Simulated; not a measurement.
Entries from a set of simulations; values are calculated unless marked as measured.

```
GaSb (model cell, started as NiAs type): the cell at rest
1.0
     3.96361    0.00000    0.00000
    -1.98180    3.43259    0.00000
     0.00000    0.00000    7.00907
Ga Sb
2 2
Direct
  0.00000 0.00000 0.00000
  0.00000 0.00000 0.50000
  0.33333 0.66667 0.25000
  0.66667 0.33333 0.75000
# method: DFT r2SCAN, scalar-relativistic, plane waves, PAW; PAW set soft_1
# program: unnamed code
# settings of one run: cutoff 500 eV, 12×12×6 k-mesh, Methfessel-Paxton occupations, smearing width 0.2 eV, PAW set soft 1
# cost: 4 runs, 85 s in all on 4 threads of Arm Neoverse V2, shared host (the runs of this entry)
# notes: The structure was built from a prototype and need not be the compound’s stable phase. Spin-orbit coupling is left out, which can matter for the heavy elements here. The starting cell was built on a prototype and not taken from a measurement, so the phase need not exist.
# space group after relaxation (within 0.01 Å): P6_3/mmc
# lattice constant a: 3.964 Å
# lattice constant b: 3.964 Å
# lattice constant c: 7.009 Å
# volume per atom: 23.8 Å³
```

[Logs are printed without paths, hosts, clocks, repeated set-up lines and the standing remarks that a program may print on its own settings, such as how far it seeks lower states.]

[Hosts, paths, dates, database ids (printed as entryN), source tags and the programs' standing remarks are cut or masked in the printed files.]
